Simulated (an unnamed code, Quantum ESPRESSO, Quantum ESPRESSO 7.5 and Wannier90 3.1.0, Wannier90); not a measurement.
# straight Ga chain, spacing 2.55 Å: Wannier functions and conductance

How many channels does the wire offer, and does a small Wannier basis get them right? The wire: straight Ga chain, spacing 2.55 Å.

Calculated with Quantum ESPRESSO 7.5 and Wannier90 3.1.0; plane-wave DFT, PBE, PseudoDojo norm-conserving pseudopotentials (cross-check by the unnamed code with PAW datasets).

## (1) Starting point

The cell holds 1 atom: 1 Ga. Cell: a = 8.000 Å, b = 8.000 Å, c = 2.550 Å, α = 90.0°, β = 90.0°, γ = 90.0°. Vacuum lies along a and b. The structure's axis is c.

## (2) Self-consistent run

scf.in

```
&control
  prefix = 'scf'
  outdir = './out'
  pseudo_dir = './pseudo'
  calculation = 'scf'
  tprnfor = .true.
/
&system
  ibrav = 0
  nat = 1
  ntyp = 1
  ecutwfc = 72
  ecutrho = 288
  occupations = 'smearing'
  smearing = 'mv'
  degauss = 0.005
/
&electrons
  conv_thr = 1e-07
  mixing_beta = 0.4
  electron_maxstep = 120
  mixing_mode = 'local-TF'
/
ATOMIC_SPECIES
  Ga  69.7230  Ga.dojo-sr-pbe-0.4.1-standard.upf
CELL_PARAMETERS angstrom
  8.00000000000000 0.00000000000000 0.00000000000000
  0.00000000000000 8.00000000000000 0.00000000000000
  0.00000000000000 0.00000000000000 2.55000000000000
ATOMIC_POSITIONS crystal
  Ga  0.000000000000 0.000000000000 0.000000000000
K_POINTS automatic
  1 1 28 0 0 0
```

Run with:

```console
> OMP_NUM_THREADS=1 mpirun -n 2 pw.x -nk 2 -in scf.in > scf.out
```

What it wrote:

```text
Program PWSCF v.7.5 starts
[citation notice left out]

     Parallel version (MPI & OpenMP), running on       2 processor cores
     Number of MPI processes:                 2
     Threads/MPI process:                     1

     MPI processes distributed on     1 nodes
[...]
Current dimensions of program PWSCF are:
     Max number of different atomic species (ntypx) = 10
     Max number of k-points (npk) =  40000
     Max angular momentum in pseudopotentials (lmaxx) =  4
     Message from routine setup:
     using ibrav=0 with symmetry is DISCOURAGED, use correct ibrav instead

     K-points division:     npool     =       2
     Subspace diagonalization in iterative solution of the eigenvalue problem:
     a serial algorithm will be used

     G-vector sticks info
     --------------------
     sticks:   dense  smooth     PW     G-vecs:    dense   smooth      PW
     Sum        5241    5241   1513                90731    90731   14111

     Using Slab Decomposition

     bravais-lattice index     =            0
     lattice parameter (alat)  =      15.1178  a.u.
     unit-cell volume          =    1101.3282 (a.u.)^3
     number of atoms/cell      =            1
     number of atomic types    =            1
     number of electrons       =        13.00
     number of Kohn-Sham states=           11
     kinetic-energy cutoff     =      72.0000  Ry
     charge density cutoff     =     288.0000  Ry
     scf convergence threshold =      1.0E-07
     mixing beta               =       0.4000
     number of iterations used =            8  local-TF  mixing
     Exchange-correlation= PBE
                           (   1   4   3   4   0   0   0)

     celldm(1)=  15.117809  celldm(2)=   0.000000  celldm(3)=   0.000000
     celldm(4)=   0.000000  celldm(5)=   0.000000  celldm(6)=   0.000000

     crystal axes: (cart. coord. in units of alat)
               a(1) = (   1.000000   0.000000   0.000000 )
               a(2) = (   0.000000   1.000000   0.000000 )
               a(3) = (   0.000000   0.000000   0.318750 )

     reciprocal axes: (cart. coord. in units 2 pi/alat)
               b(1) = (  1.000000  0.000000  0.000000 )
               b(2) = (  0.000000  1.000000  0.000000 )
               b(3) = (  0.000000  0.000000  3.137255 )

     PseudoPot. # 1 for Ga read from file:
     ./pseudo/Ga.dojo-sr-pbe-0.4.1-standard.upf
     Pseudo is Norm-conserving + core correction, Zval = 13.0
     Generated using ONCVPSP code by D. R. Hamann
     Using radial grid of 1902 points,  6 beta functions with:
                l(1) =   0
                l(2) =   0
                l(3) =   1
                l(4) =   1
                l(5) =   2
                l(6) =   2

     atomic species   valence    mass     pseudopotential
     Ga               13.00    69.72300     Ga( 1.00)

     16 Sym. Ops., with inversion, found

   Cartesian axes

     site n.     atom                  positions (alat units)
         1        Ga     tau(   1) = (   0.0000000   0.0000000   0.0000000  )

     number of k points=    15  Marzari-Vanderbilt smearing, width (Ry)=  0.0050
                       cart. coord. in units 2pi/alat
        k(    1) = (   0.0000000   0.0000000   0.0000000), wk =   0.0714286
        k(    2) = (   0.0000000   0.0000000   0.1120448), wk =   0.1428571
        k(    3) = (   0.0000000   0.0000000   0.2240896), wk =   0.1428571
        k(    4) = (   0.0000000   0.0000000   0.3361345), wk =   0.1428571
        k(    5) = (   0.0000000   0.0000000   0.4481793), wk =   0.1428571
        k(    6) = (   0.0000000   0.0000000   0.5602241), wk =   0.1428571
        k(    7) = (   0.0000000   0.0000000   0.6722689), wk =   0.1428571
        k(    8) = (   0.0000000   0.0000000   0.7843137), wk =   0.1428571
        k(    9) = (   0.0000000   0.0000000   0.8963585), wk =   0.1428571
        k(   10) = (   0.0000000   0.0000000   1.0084034), wk =   0.1428571
[...]
k(   15) = (   0.0000000   0.0000000  -1.5686275), wk =   0.0714286

     Dense  grid:    90731 G-vectors     FFT dimensions: (  81,  81,  27)

     Estimated max dynamical RAM per process >     110.27 MB

     Estimated total dynamical RAM >     198.39 MB

     Initial potential from superposition of free atoms

     starting charge      12.9973, renormalised to      13.0000

     negative rho (up, down):  5.696E-07 0.000E+00
     Starting wfcs are    9 randomized atomic wfcs +    2 random wfcs

     total cpu time spent up to now is        1.0 secs

     per-process dynamical memory:    62.3 Mb

     Self-consistent Calculation

     iteration #  1     ecut=    72.00 Ry     beta= 0.40
     Davidson diagonalization with overlap
     ethr =  1.00E-02,  avg # of iterations =  7.9

     Threshold (ethr) on eigenvalues was too large:
     Diagonalizing with lowered threshold

     Davidson diagonalization with overlap
     ethr =  8.91E-05,  avg # of iterations =  7.9

     total cpu time spent up to now is        5.0 secs

     total energy              =    -152.84921074 Ry
     estimated scf accuracy    <       0.01244908 Ry

     iteration #  2     ecut=    72.00 Ry     beta= 0.40
[...]
total energy              =    -152.84639760 Ry
     estimated scf accuracy    <       0.00708203 Ry

     iteration #  3     ecut=    72.00 Ry     beta= 0.40
[...]
negative rho (up, down):  1.011E-06 0.000E+00

[...]
total energy              =    -152.84675231 Ry
     estimated scf accuracy    <       0.00067486 Ry

     iteration #  4     ecut=    72.00 Ry     beta= 0.40
[...]
negative rho (up, down):  1.151E-06 0.000E+00

[...]
total energy              =    -152.84679188 Ry
     estimated scf accuracy    <       0.00033769 Ry

     iteration #  5     ecut=    72.00 Ry     beta= 0.40
[...]
total energy              =    -152.84675717 Ry
     estimated scf accuracy    <       0.00011321 Ry

     iteration #  6     ecut=    72.00 Ry     beta= 0.40
[...]
total energy              =    -152.84677857 Ry
     estimated scf accuracy    <       0.00001390 Ry

     iteration #  7     ecut=    72.00 Ry     beta= 0.40
[...]
total energy              =    -152.84678004 Ry
     estimated scf accuracy    <       0.00000511 Ry

     iteration #  8     ecut=    72.00 Ry     beta= 0.40
[...]
End of self-consistent calculation

          k = 0.0000 0.0000 0.0000 ( 11445 PWs)   bands (ev):

   -17.5546 -17.2092 -17.2091 -17.0333 -17.0333  -9.3954  -2.3356  -2.3356
     0.6674   2.0477   3.3663

          k = 0.0000 0.0000 0.1120 ( 11429 PWs)   bands (ev):

   -17.5463 -17.2086 -17.2085 -17.0371 -17.0371  -9.3678  -2.3041  -2.3041
     0.6964   2.0771   3.3959

          k = 0.0000 0.0000 0.2241 ( 11389 PWs)   bands (ev):

   -17.5217 -17.2071 -17.2070 -17.0479 -17.0479  -9.2847  -2.2099  -2.2099
     0.7835   2.1651   3.4828

          k = 0.0000 0.0000 0.3361 ( 11417 PWs)   bands (ev):

   -17.4821 -17.2048 -17.2046 -17.0657 -17.0657  -9.1454  -2.0535  -2.0535
     0.9287   2.3116   3.6278

          k = 0.0000 0.0000 0.4482 ( 11373 PWs)   bands (ev):

   -17.4296 -17.2016 -17.2015 -17.0889 -17.0889  -8.9491  -1.8359  -1.8359
     1.1316   2.5168   3.8318

          k = 0.0000 0.0000 0.5602 ( 11429 PWs)   bands (ev):

   -17.3672 -17.1980 -17.1979 -17.1167 -17.1167  -8.6942  -1.5583  -1.5583
     1.3920   2.7807   4.0931

[...]
the Fermi energy is    -2.0762 ev

!    total energy              =    -152.84678095 Ry
     estimated scf accuracy    <       0.00000008 Ry
     smearing contrib. (-TS)   =      -0.00005180 Ry
     internal energy E=F+TS    =    -152.84672915 Ry

     The total energy is F=E-TS. E is the sum of the following terms:
     one-electron contribution =    -195.40310365 Ry
     hartree contribution      =     104.10185137 Ry
     xc contribution           =     -41.68715916 Ry
     ewald contribution        =     -19.85831770 Ry

     convergence has been achieved in   8 iterations

     Forces acting on atoms (cartesian axes, Ry/au):

     atom    1 type  1   force =     0.00000000    0.00000000    0.00000000

     Total force =     0.000000     Total SCF correction =     0.000000

[...]
=------------------------------------------------------------------------------=
   JOB DONE.
=------------------------------------------------------------------------------=
```

Run time: 18 s. Hardware: 2 MPI ranks of AMD EPYC 7R43, shared host; peak memory 0.26 GiB; 36 s of CPU time.

This step gave:

```
free energy  : -2079.5864 eV
Fermi energy : -2.076 eV
```

The program's own clock; routines nest. Time by routine:

```csv
routine,wall time (s),calls
PWSCF,17.53,1
electrons,16.26,1
c_bands,10.3,9
cegterg,9.54,72
h_psi,8.47,394
fftw,7.97,5306
vloc_psi,7.79,394
mix_rho,3.46,9
sum_band,1.81,9
ffts,1.52,648
init_run,0.95,1
v_of_rho,0.73,9
init_us_2,0.56,160
wfcinit,0.48,1
```

The run needed 8 iterations to bring the estimated error under 1e-07 Ry.

## (3) Full uniform mesh without symmetry

Wannier90 needs the states on a whole uniform mesh, listed point by point, without symmetry.

nscf.in

```
&control
  prefix = 'nscf'
  outdir = './out'
  pseudo_dir = './pseudo'
  calculation = 'nscf'
/
&system
  ibrav = 0
  nat = 1
  ntyp = 1
  ecutwfc = 72
  ecutrho = 288
  occupations = 'smearing'
  smearing = 'mv'
  degauss = 0.005
  nosym = .true.
  noinv = .true.
  nbnd = 16
/
&electrons
  conv_thr = 1e-09
  mixing_beta = 0.4
  electron_maxstep = 120
  mixing_mode = 'local-TF'
  diago_full_acc = .true.
/
ATOMIC_SPECIES
  Ga  69.7230  Ga.dojo-sr-pbe-0.4.1-standard.upf
CELL_PARAMETERS angstrom
  8.00000000000000 0.00000000000000 0.00000000000000
  0.00000000000000 8.00000000000000 0.00000000000000
  0.00000000000000 0.00000000000000 2.55000000000000
ATOMIC_POSITIONS crystal
  Ga  0.000000000000 0.000000000000 0.000000000000
K_POINTS crystal
14
  0.0000000000 0.0000000000 0.0000000000 0.0714285714
  0.0000000000 0.0000000000 0.0714285714 0.0714285714
  0.0000000000 0.0000000000 0.1428571429 0.0714285714
  0.0000000000 0.0000000000 0.2142857143 0.0714285714
  0.0000000000 0.0000000000 0.2857142857 0.0714285714
  0.0000000000 0.0000000000 0.3571428571 0.0714285714
  0.0000000000 0.0000000000 0.4285714286 0.0714285714
  0.0000000000 0.0000000000 0.5000000000 0.0714285714
  0.0000000000 0.0000000000 0.5714285714 0.0714285714
  0.0000000000 0.0000000000 0.6428571429 0.0714285714
  0.0000000000 0.0000000000 0.7142857143 0.0714285714
  0.0000000000 0.0000000000 0.7857142857 0.0714285714
  0.0000000000 0.0000000000 0.8571428571 0.0714285714
  0.0000000000 0.0000000000 0.9285714286 0.0714285714
```

Run with:

```console
> cp -r out/scf.save out/nscf.save
> cp out/scf.xml out/nscf.xml
> OMP_NUM_THREADS=1 mpirun -n 2 pw.x -nk 1 -in nscf.in > nscf.out
```

What it wrote:

```text
[banner, memory and clock lines left out]
Program PWSCF v.7.5 starts
[citation notice left out]

[...]
bravais-lattice index     =            0
     lattice parameter (alat)  =      15.1178  a.u.
     unit-cell volume          =    1101.3282 (a.u.)^3
     number of atoms/cell      =            1
     number of atomic types    =            1
     number of electrons       =        13.00
     number of Kohn-Sham states=           16
     kinetic-energy cutoff     =      72.0000  Ry
     charge density cutoff     =     288.0000  Ry
     Exchange-correlation= PBE
                           (   1   4   3   4   0   0   0)

[...]
PseudoPot. # 1 for Ga read from file:
     ./pseudo/Ga.dojo-sr-pbe-0.4.1-standard.upf
     Pseudo is Norm-conserving + core correction, Zval = 13.0
     Generated using ONCVPSP code by D. R. Hamann
     Using radial grid of 1902 points,  6 beta functions with:
                l(1) =   0
                l(2) =   0
                l(3) =   1
                l(4) =   1
                l(5) =   2
                l(6) =   2

     atomic species   valence    mass     pseudopotential
     Ga               13.00    69.72300     Ga( 1.00)

     No symmetry found

[...]
number of k points=    14  Marzari-Vanderbilt smearing, width (Ry)=  0.0050
[...]
Dense  grid:    90731 G-vectors     FFT dimensions: (  81,  81,  27)

     The potential is recalculated from file :
     ./out/nscf.save/charge-density

     Starting wfcs are    9 randomized atomic wfcs +    7 random wfcs

     Band Structure Calculation
     Davidson diagonalization with overlap

     ethr =  7.69E-12,  avg # of iterations = 49.3

     End of band structure calculation

          k = 0.0000 0.0000 0.0000 ( 11445 PWs)   bands (ev):

   -17.5592 -17.2145 -17.2143 -17.0383 -17.0383  -9.3970  -2.3365  -2.3365
     0.6675   2.0471   3.3660   3.5849   3.5849   4.1197   6.4098   6.4098

          k = 0.0000 0.0000 0.2241 ( 11389 PWs)   bands (ev):

   -17.5263 -17.2124 -17.2123 -17.0529 -17.0529  -9.2862  -2.2108  -2.2108
     0.7836   2.1644   3.4823   3.7035   3.7035   4.2341   6.5283   6.5283

[...]
the Fermi energy is    -1.9792 ev
     (compare with:    -2.0762 eV, computed in scf)

[...]
```

The job ended after 13 s (2 MPI ranks; peak memory 0.14 GiB; 25 s of CPU time).

This step gave:

* Fermi energy: -1.979 eV

The program's own clock; routines nest. Time by routine:

```csv
routine,wall time (s),calls
PWSCF,11.92,1
electrons,11.57,1
c_bands,11.57,1
cegterg,11.06,41
h_psi,9.54,745
vloc_psi,9.05,745
fftw,8.43,11714
init_run,0.26,1
h_psi:calbec,0.26,745
calbec,0.26,745
hinit0,0.15,1
cdiaghg,0.15,704
add_vuspsi,0.15,745
fft,0.12,11
```

(Continued in part 2 of 5.)

[Logs are printed without paths, hosts, clocks, repeated set-up lines and the standing remarks that a program may print on its own settings, such as how far it seeks lower states.]

[Hosts, paths, dates, database ids (printed as entryN), source tags and the programs' standing remarks are cut or masked in the printed files.]

[Maps of the electrostatic potential energy from the unnamed code leave out the sawtooth potential of an applied field or a dipole correction, so their vacuum need not be flat; planar profiles and work functions include it.]
